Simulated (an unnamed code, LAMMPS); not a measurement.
# A frame of liquid Na(Cl,F) from 900 K, run at 600 K (116 atoms) in motion, part 2 of 2

Aim: follow a frame of liquid Na(Cl,F) from 900 K, run at 600 K (116 atoms) for a short time with forces from DFT, then look at structure and electrons in the last frame.

unnamed code; Kohn-Sham DFT, PBE, PAW (set soft_2), plane waves.

The cell: 58 Na, 27 Cl and 31 F. The network of bonds at the start is that of the classical potential that made the cell. The cell was made at 900 K but the dynamics is set to 600 K: the trajectory isn't one at 900 K. The ion parameters were fitted for water, not for melts. Only the Γ point is sampled, in a cell whose shortest periodic width is 14 Å.

So far. Step 3 (Dynamics at 600 K): Over the second half of 53 fs the temperature averages 650 K, rising from about 610 to 676 K (means over the first and last quarter of that half). From first frame to last Na has the largest mean square displacement, 0.13 Å² at the end; the farthest move is 0.60 Å. The run spans 0.05 ps, too short for its means to be equilibrium values.

## Step 4: Structure statistics late in the run

The g(r) is a mean over the second half; what follows it is taken at the last frame.

Density 1.77 g/cm³, 23.26 Å³ an atom.

Mean of 15 frames. g(r), total and by pair (bins of 0.2 Å):

```
r (Å)  total  Na-Na  Na-F  Na-Cl   F-F  F-Cl  Cl-Cl
 1.90   0.01   0.00  0.04   0.00  0.00  0.00   0.00
 2.10   0.52   0.00  1.96   0.00  0.00  0.00   0.00
 2.30   1.48   0.00  5.52   0.00  0.00  0.00   0.00
 2.50   1.27   0.00  4.06   0.80  0.00  0.00   0.00
 2.70   1.35   0.12  1.96   3.44  0.00  0.00   0.00
 2.90   1.07   0.63  0.78   2.92  0.41  0.00   0.00
 3.10   0.97   0.84  0.46   2.06  1.56  0.36   0.00
 3.30   1.09   1.52  0.29   1.31  3.22  0.70   0.12
 3.50   1.01   1.32  0.19   0.77  1.55  2.24   1.10
 3.70   1.13   1.96  0.15   0.87  1.40  1.97   0.99
 3.90   1.24   1.66  0.42   0.72  1.73  2.33   2.41
 4.10   0.94   1.47  0.52   0.27  1.27  1.38   2.08
 4.30   0.90   1.12  0.69   0.36  0.96  1.35   2.12
 4.50   0.97   1.17  0.95   0.56  1.45  0.95   1.28
 4.70   0.89   1.03  0.89   0.75  0.64  1.10   0.76
 4.90   0.92   0.96  0.95   0.75  0.87  1.04   1.05
 5.10   0.89   0.73  1.08   0.80  0.45  1.01   1.36
 5.30   1.02   0.85  1.43   1.09  0.50  0.75   0.81
 5.50   1.04   0.57  1.48   1.48  0.77  0.74   0.27
 5.70   1.06   0.80  1.49   1.25  0.49  0.70   0.90
 5.90   1.10   0.78  1.38   1.52  0.55  0.74   0.88
 6.10   1.00   0.72  1.02   1.46  0.88  0.84   0.67
 6.30   0.95   0.86  0.98   1.10  0.94  0.89   0.71
 6.50   0.97   1.11  0.83   0.99  1.31  0.88   0.72
 6.70   1.01   1.10  0.95   0.88  1.10  1.31   0.66
 6.90   1.02   1.30  0.77   0.99  1.07  1.14   0.80
```

Bonds by pair of elements; cutoffs follow the first minimum of g(r), held within bounds set by covalent radii, and pairs that aren't listed don't count as bonded:

```
pair A-B  cutoff (Å)  bonds  mean length (Å)  spread (Å)  shortest (Å)  B about A  A about B
    Na-F        2.97    137             2.43       0.205          2.01       2.36       4.42
   Na-Cl        3.56    144             3.00       0.286          2.47       2.48       5.33
```

The cutoffs for Na-F and Na-Cl fall short of the minimum of g(r), so counts run low and odd coordinations can be artefacts.

How many atoms have how many bonded neighbours:

```
element  mean  3   4   5   6  7
     Cl  5.33  0   4  11  11  1
      F  4.42  3  15  10   3  0
     Na  4.84  3  15  29  10  1
```

Bond angles (no mean is given where the spread exceeds 20°):

```
   angle  count  mean (°)  spread (°)
Na-Cl-Na    320         -           -
 Cl-Na-F    287         -           -
 Na-F-Na    244         -           -
Cl-Na-Cl    149         -           -
  F-Na-F    124         -           -
```

Bond length by coordination (bonds to H left out):

```
element  coordination  atoms  mean bond length (Å)
     Cl             4      4                  2.91
     Cl             5     11                  2.97
     Cl             6     11                  3.02
     Cl             7      1                  3.14
      F             3      3                  2.28
      F             4     15                  2.40
      F             5     10                  2.48
      F             6      3                  2.45
     Na             3      3                  2.53
     Na             4     15                  2.59
     Na             5     29                  2.74
     Na             6     10                  2.79
     Na             7      1                  3.04
```

First main peaks of g(r), for some of the pairs, lie near 2.3 Å (Na-F), 2.8 Å (Na-Cl) and 3.3 Å (F-F).

## Step 5: Single point at the last frame

The last frame is solved once more, with the analyses that the dynamics left out.

input.yaml reads:

```yaml
crystal:
  lattice:
    - [13.922, 0.0, 0.0]
    - [0.0, 13.922, 0.0]
    - [0.0, 0.0, 13.922]
  atoms:
    - { symbol: Na, position: [0.41377, 0.84397, 0.44594] }
    - { symbol: Na, position: [0.51745, 0.35679, 0.59445] }
    - { symbol: Na, position: [0.94149, 0.90467, 0.54314] }
    - { symbol: Na, position: [0.09571, 0.59552, 0.8072] }
    - { symbol: Na, position: [0.21375, 0.03107, 0.85563] }
    - { symbol: Na, position: [0.95372, 0.6494, 0.48326] }
    - { symbol: Na, position: [0.91623, 0.61532, 0.71474] }
    - { symbol: Na, position: [0.67123, 0.90037, 0.45612] }
    - { symbol: Na, position: [0.48, 0.71046, 0.88028] }
    - { symbol: Na, position: [0.74427, 0.36089, 0.45841] }
    - { symbol: Na, position: [0.36685, 0.05159, 0.44644] }
    - { symbol: Na, position: [0.82144, 0.74973, 0.94552] }
    - { symbol: Na, position: [0.25118, 0.78889, 0.79502] }
    - { symbol: Na, position: [0.21358, 0.51229, 0.15387] }
    - { symbol: Na, position: [0.04798, 0.22388, 0.12917] }
    - { symbol: Na, position: [0.6232, 0.48318, 0.7564] }
    - { symbol: Na, position: [0.99912, 0.15012, 0.50565] }
    - { symbol: Na, position: [0.52728, 0.41583, 0.02975] }
    - { symbol: Na, position: [0.95554, 0.97099, 0.01488] }
    - { symbol: Na, position: [0.77883, 0.19783, 0.00825] }
    - { symbol: Na, position: [0.71663, 0.97462, 0.87972] }
    - { symbol: Na, position: [0.9869, 0.36165, 0.36883] }
    - { symbol: Na, position: [0.41309, 0.18166, 0.04362] }
    - { symbol: Na, position: [0.34749, 0.51205, 0.81735] }
    - { symbol: Na, position: [0.18096, 0.29102, 0.35975] }
    - { symbol: Na, position: [0.34862, 0.59566, 0.6272] }
    - { symbol: Na, position: [0.89225, 0.08661, 0.7613] }
    - { symbol: Na, position: [0.45565, 0.90116, 0.67714] }
    - { symbol: Na, position: [0.97124, 0.36948, 0.60492] }
    - { symbol: Na, position: [0.72063, 0.79713, 0.69328] }
    - { symbol: Na, position: [0.70139, 0.65579, 0.46503] }
    - { symbol: Na, position: [0.28109, 0.70167, 0.10932] }
    - { symbol: Na, position: [0.46624, 0.97001, 0.89979] }
    - { symbol: Na, position: [0.06496, 0.25603, 0.75983] }
    - { symbol: Na, position: [0.35199, 0.21397, 0.81907] }
    - { symbol: Na, position: [0.18716, 0.77735, 0.57294] }
    - { symbol: Na, position: [0.86522, 0.55982, 0.96414] }
    - { symbol: Na, position: [0.63411, 0.97617, 0.22163] }
    - { symbol: Na, position: [0.17664, 0.49832, 0.53532] }
    - { symbol: Na, position: [0.21055, 0.72599, 0.34542] }
    - { symbol: Na, position: [0.87759, 0.15099, 0.335] }
    - { symbol: Na, position: [0.05513, 0.7281, 0.02014] }
    - { symbol: Na, position: [0.24581, 0.05109, 0.6351] }
    - { symbol: Na, position: [0.21607, 0.2828, 0.58285] }
    - { symbol: Na, position: [0.25278, 0.03386, 0.12717] }
    - { symbol: Na, position: [0.50931, 0.29774, 0.2975] }
    - { symbol: Na, position: [0.92597, 0.89724, 0.32036] }
    - { symbol: Na, position: [0.9937, 0.57843, 0.16064] }
    - { symbol: Na, position: [0.27234, 0.34671, 0.00266] }
    - { symbol: Na, position: [0.73241, 0.41381, 0.19178] }
    - { symbol: Na, position: [0.59366, 0.11414, 0.53764] }
    - { symbol: Na, position: [0.7619, 0.69955, 0.24509] }
    - { symbol: Na, position: [0.98731, 0.8116, 0.75499] }
    - { symbol: Na, position: [0.10867, 0.07402, 0.34004] }
    - { symbol: Na, position: [0.819, 0.30667, 0.77895] }
    - { symbol: Na, position: [0.59267, 0.22008, 0.80572] }
    - { symbol: Na, position: [0.38456, 0.53544, 0.35846] }
    - { symbol: Na, position: [0.47336, 0.66912, 0.18067] }
    - { symbol: Cl, position: [0.41495, 0.08366, 0.22459] }
    - { symbol: Cl, position: [0.54769, 0.49223, 0.29906] }
    - { symbol: Cl, position: [0.45052, 0.15886, 0.64653] }
    - { symbol: Cl, position: [0.25158, 0.91446, 0.33835] }
    - { symbol: Cl, position: [0.20124, 0.40025, 0.74302] }
    - { symbol: Cl, position: [0.26372, 0.31068, 0.19264] }
    - { symbol: Cl, position: [0.91753, 0.36136, 0.17016] }
    - { symbol: Cl, position: [0.59389, 0.76294, 0.56217] }
    - { symbol: Cl, position: [0.67707, 0.67262, 0.83514] }
    - { symbol: Cl, position: [0.93787, 0.45058, 0.81558] }
    - { symbol: Cl, position: [0.73411, 0.97234, 0.07084] }
    - { symbol: Cl, position: [0.34115, 0.37589, 0.49153] }
    - { symbol: Cl, position: [0.36458, 0.5211, 0.04152] }
    - { symbol: Cl, position: [0.10731, 0.52176, 0.99359] }
    - { symbol: Cl, position: [0.58968, 0.78626, 0.28609] }
    - { symbol: Cl, position: [0.40835, 0.84677, 0.04927] }
    - { symbol: Cl, position: [0.13097, 0.48887, 0.3103] }
    - { symbol: Cl, position: [0.77373, 0.01538, 0.61173] }
    - { symbol: Cl, position: [0.82416, 0.54521, 0.36155] }
    - { symbol: Cl, position: [0.70282, 0.37351, 0.94224] }
    [... 32 atom lines left out ...]
    - { symbol: F, position: [0.48868, 0.12325, 0.91191] }
    - { symbol: F, position: [0.7872, 0.00485, 0.31646] }
    - { symbol: F, position: [0.25787, 0.13299, 0.00545] }
    - { symbol: F, position: [0.12705, 0.72258, 0.72311] }
    - { symbol: F, position: [0.03937, 0.21718, 0.31507] }
    - { symbol: F, position: [0.88939, 0.68113, 0.08727] }
kpoints:
  mp_grid: { grid: [1, 1, 1] }
hamiltonian:
  xc: pbe
scf:
  occupations: { method: fixed }
output:
  forces: true
  stress: true
  populations: true
  dos:
    method: { smearing: { sigma: 0.1 } }
    de: 0.1
    projected: { site_lists: { Cl: [Cl], F: [F], Na: [Na] } }
  eigenvalues: true
  write_density: true
  write_potential: true
  volumetric_format: npy
```

Run with:

```
$ dft run input.yaml --threads 4 --pin off --max-ram 8192MiB --backend cpu --events-out ev --progress --plain --runs-dir out
```

Numbers of over 12 decimals in the logs are rounded to 6 here.

Log:

```text
[...]
Crystal: 116 atoms, lattice volume = 2698.391 Å³
Basis set: ecut = 420 eV, 52635 PW (Γ), exchange–correlation on 192×192×192 points (8 copies of the dense FFT grid, shifted against one another)
Bands: 580, of which v1, the nominal top of the filled ones, is band 464 counted from 1 (463 counted from 0)
Symmetry: 1 space group operations
[...]
k-points: 1
[...]
SCF iter   1: F=—  HF=-140574.318951 eV  |F-HF|=—  |Δ(HF+E_count)|=         —  Δρ=1.12e-3  dr2=6.93e-2  ethr=1.77e-3  ⟨swp⟩=5.0  Hψ=1820  notcnv=0  defer=114
[...]
SCF iter   9: F=-140574.275806 eV  HF=-140574.275807 eV  |F-HF|=3.32e-8  |Δ(HF+E_count)|=   2.26e-7  Δρ=1.83e-6  dr2=5.95e-8  ethr=1.08e-11  ⟨swp⟩=18.0  Hψ=4946  notcnv=0
SCF 1 converged in 9 iterations: F = -140574.275806 eV  dr2 = 5.95e-8
[...]
SCF converged after 9 iterations
Free energy (F): -140574.275806 eV
[...]
Internal energy: -140574.275806 eV  (E = F + TS)
E sigma→0 (E₀):  -140574.275806 eV
Fermi energy:    0.439692 eV
[...]
--- Forces (eV/Å), atoms counted from 1 ---
  atom   1  Na     0.69266402     0.04771201    -0.37708863
  atom   2  Na    -0.08580019    -0.11786512    -0.04401446
  atom   3  Na    -0.12695454    -0.48842572    -0.35043365
  atom   4  Na    -0.23359375    -0.52598720     0.09431955
  atom   5  Na    -0.26915414     0.15279328     0.34359855
  atom   6  Na     0.00547097     0.44288186     0.10210328
  atom   7  Na    -0.32034659    -0.16069214    -0.53639219
  atom   8  Na     0.37342683     0.10073989    -0.37806988
  atom   9  Na     0.69795199     0.39324491     0.29677551
  atom  10  Na    -0.27777571    -0.00202061     0.03006598
  atom  11  Na     0.18393427     0.34961689    -0.42194703
  atom  12  Na    -0.03320048     0.36772797     0.08257754
  atom  13  Na     0.16885442     0.18768525     0.11797399
  atom  14  Na     0.08329599    -0.01436832     0.06470047
[...]
atom 115  F      0.33393156    -0.41341146     0.15285148
  atom 116  F      0.26974365    -0.04389779    -0.27135193
  max |Σ_I F_I| component: 6.46e-5 eV/Å
--- Stress (GPa, compression-positive) ---
       -2.062068       0.103277      -0.219863
        0.103277      -1.754942       0.010447
       -0.219863       0.010447      -1.209408
  P = ⅓ Tr σ = -1.6755 GPa (-16.755 kbar)
--- Band table (eV) ---
[...]
--- Löwdin populations: 116 sites ---
  site symbol       q [e]
     0     Na      8.2202
     1     Na      8.2219
     2     Na      8.2311
[...]
115      F      7.7642
  spilling = 0.002985 (of n_electrons = 928.000000)
```

Elapsed: 56 s, on 4 threads of Arm Neoverse V2, shared host; peak memory 3.9 GiB.

Read from the output:

```
free energy                                      : -140574.2758 eV
free energy per atom                             : -1211.8472 eV/atom
SCF cycles                                       : 9
pressure                                         : -1.675 GPa
r.m.s. force component                           : 0.3125 eV/Å
longest force                                    : 1.296 eV/Å
Fermi energy                                     : 0.4397 eV
gap (highest filled to lowest empty level) : 3.073 eV
spilling of the projection                       : 0.002985
```

Length of the force by element:

```
element  coordination  atoms  mean length of the force (eV/Å)  spread  least   most
     Cl           all     27                            0.434   0.233  0.106  0.935
      F           all     31                            0.513   0.246  0.112   1.20
     Na           all     58                            0.488   0.248  0.106   1.30
```

Löwdin charges by element (they lack the spilled electrons, 0.024 e an atom on average):

```
element  coordination  atoms  mean charge (e)  spread   least    most
     Cl           all     27           -0.673  0.0089  -0.691  -0.657
      F           all     31           -0.766  0.0044  -0.775  -0.758
     Na           all     58            0.770  0.0203   0.712   0.818
```

States in the cell by windows of 1 eV, zero at the Fermi level; the larger projections on atomic orbitals stand beside the total:

```
from (eV)  to (eV)  total   F p  Cl p  Na s  Cl s
      -14      -13   24.5   0.0   0.0   1.3  23.2
      -13      -12   29.4   0.0   0.0   1.2  28.1
      -12      -11    0.1   0.0   0.0   0.0   0.1
      -11       -4    0.0   0.0   0.0   0.0   0.0
       -4       -3   16.9  15.1   0.9   0.8   0.0
       -3       -2  124.0  94.9  23.3   4.3   0.1
       -2       -1  156.6  57.8  94.1   3.3   0.1
       -1        0   49.6  12.5  36.2   0.5   0.0
        0        1    0.9   0.0   0.9   0.0   0.0
        1        2    0.0   0.0   0.0   0.0   0.0
        2        3    0.3   0.0   0.0   0.3   0.0
        3        4    2.7   0.0   0.1   2.2   0.2
        4        5   18.0   0.6   1.0  14.0   0.7
```

With fixed occupations the program's Fermi level is the highest filled level; weight inside the gap is the broadening of levels at its edges.

Between -26 and -14 eV lie 410 more states.

The stored curve holds about 812 of the 928 electrons; the rest, give or take the few that broadening carries across the Fermi level, lie in deeper levels below its range.

The levels nearest the highest filled one (over half full), pooled over k-points and spins:

```
level less the highest filled one (eV)  occupation
                                -0.515           2
                                -0.426           2
                                -0.331           2
                                -0.270           2
                                -0.249           2
                                     0           2
                                  3.07           0
                                  4.02           0
                                  4.12           0
                                  4.20           0
                                  4.31           0
                                  4.34           0
```

Valence density in the bc plane at fractional x = 0.258, with atoms of Na and Cl and F within 0.2 Å of it. It is the smooth field of the valence electrons, not physical close to the nuclei.

Ten steps, logarithmic in the rise over the least value, from '0' (0 e/Å³) to '9' (14 e/Å³), each cell a mean:
```
001367631001587300000000000000000000000
000112110000011000000000000000000000000
232000000000000000000000000000000000000
353100000000000000000000000002452000001
111011110000011221100000000016997201111
000023431000123443210000000014885101110
000123331000123443200000000000110000000
256411110000011221100000000000000000000
599720000011100000000000000000000000001
367511000145310000000001111000011100000
001134431134211110000013664200111100000
001368862101112211000025886310000000000
000257742000112211000013554200000000000
000012210000011100000000110000000111110
100000000000000000000000000111001244442
100000000000000000000000001243112454453
100000000001100000000000000121001355543
000000000123332100000001111000000123321
000000001245554210000000110000000000000
354100001355454210133200001110000000000
898400000134443100134210015762000000003
787311000011111000011100026873000000002
111245420000243100001000002320000000000
001489741002799510000000000000000000000
```
Columns run along b (13.9 Å), rows up along c (13.9 Å). Atoms in or near the plane, at fractional coordinates: Na at (0.79, 0.80), Na at (0.05, 0.64), Na at (0.03, 0.13), Na at (0.35, 0.00), Cl at (0.91, 0.34), Cl at (0.31, 0.19), F at (0.15, 0.50), F at (0.64, 0.52), F at (0.13, 0.01).

Electrostatic potential energy in the bc plane at fractional x = 0.258, with atoms of Na and Cl and F within 0.2 Å of it. With pseudopotentials it is smooth inside the atoms' cores, unlike the true potential.

Values in eV, 13 rows by 16 columns, each cell a mean:
```
  4   1  -7   6   1 -15  -3   5   6   6   5   4   5   6   6   5
 -8   0   5   4   4   4   4   4   4   4   5   3   0   3   5   2
 -1   2   4   4   5   5   1   3   2   4   5   0 -32 -14   5   4
  1   3   3   6   5   3  -6   3   4   4   4   3  -4   1   5   5
-25 -19   4   4   0   3   5   5   3   2   4   4   3   4   5   2
 -4  -2  -2   2 -11  -1   4   3   2   1  -7   4   1   4   5   3
  4  -2 -30   2   3   3   4   4   3  -3 -21   4   4   5   6   5
  5   5   5   5   3   4   5   5   5   5   4   1   2   4  -2   2
  5   5   5   4   2   3   6   6   5   5   3  -7  -2  -2 -37 -20
  5   5   6   6  -3  -5   6   5   5   6   5   3   3   5  -3   2
-10  -1   5   5 -26 -32   2   0  -6   2   3  -1   3   5   6   2
-30  -9   5   6   2  -1   4   1  -3   2  -8 -30  -1   5   5  -1
  3  -7 -21   6   0 -24  -7   4   5   5   2  -1   3   6   6   4
```
Columns run along b (13.9 Å; values clipped at the 3rd and 97th percentile), rows up along c (13.9 Å). Atoms in or near the plane, at fractional coordinates: Na at (0.79, 0.80), Na at (0.05, 0.64), Na at (0.03, 0.13), Na at (0.35, 0.00), Cl at (0.91, 0.34), Cl at (0.31, 0.19), F at (0.15, 0.50), F at (0.64, 0.52), F at (0.13, 0.01).

Mean Löwdin charges: Cl -0.67, F -0.77, Na +0.77 e. The largest share in the top eV of filled states is Cl p (74 % of the projected weight), and in the lowest eV of empty states Na s (83 % of the projected weight).

A closer look about Na41, picked at random: 8 atoms, nearest first, numbered in the order of the input, with positions taken from that point.

```
atom      x      y      z  distance (Å)  bonds  Löwdin charge (e)     Fx     Fy  Fz (eV/Å)
Na41   0.00   0.00   0.00          0.00      4               0.81  -0.34  -0.46      -0.11
F109  -0.02   1.67   1.52          2.26      5              -0.77   0.00  -0.05       0.10
F112  -1.26  -2.03  -0.26          2.41      4              -0.77  -0.20   0.04       0.03
F115   2.25   0.92  -0.28          2.45      6              -0.76   0.33  -0.41       0.15
F104   1.36  -1.89   1.26          2.65      5              -0.76   0.40   0.49      -0.17
Na17   1.69  -0.01   2.38          2.92      5               0.80  -0.41   0.50       0.48
Na22   1.52   2.93   0.47          3.34      6               0.76  -0.33   0.16      -0.29
Na54   3.22  -1.07   0.07          3.39      4               0.77   0.04  -0.55       0.13
```

The column of bonds counts only the pairs Na-F within 2.97 Å, Na-Cl within 3.56 Å; other neighbours, such as metal atoms beside each other in a compound, aren't counted, and periodic images can show an atom twice.

## Step 6: Outcome

```yaml
mean_temperature_second_half: 649.8 K
temperature_swing_second_half: 25.8 K
free_energy_per_atom: -1211.8472 eV/atom
pressure: -1.675 GPa
r_m_s_force_component: 0.3125 eV/Å
spacing_of_highest_filled_and_lowest_empty_level: 3.073 eV
wall_time_of_the_2_dft_runs: 21 min
```

In words: Over the second half of 53 fs the temperature averages 650 K, rising from about 610 to 676 K (means over the first and last quarter of that half). The run spans 0.05 ps, too short for its means to be equilibrium values. Between filled and empty levels lie 3.07 eV (at Γ alone); a semilocal functional tends to put such gaps too low. In a disordered cell it changes from sample to sample and from frame to frame.

**Limits.** The pressure of -1.7 GPa is that of one thermal frame at a volume set beforehand, without the kinetic term.

[Logs are printed without paths, hosts, clocks, repeated set-up lines and the standing remarks that a program may print on its own settings, such as how far it seeks lower states.]

[Hosts, paths, dates, database ids (printed as entryN), source tags and the programs' standing remarks are cut or masked in the printed files.]
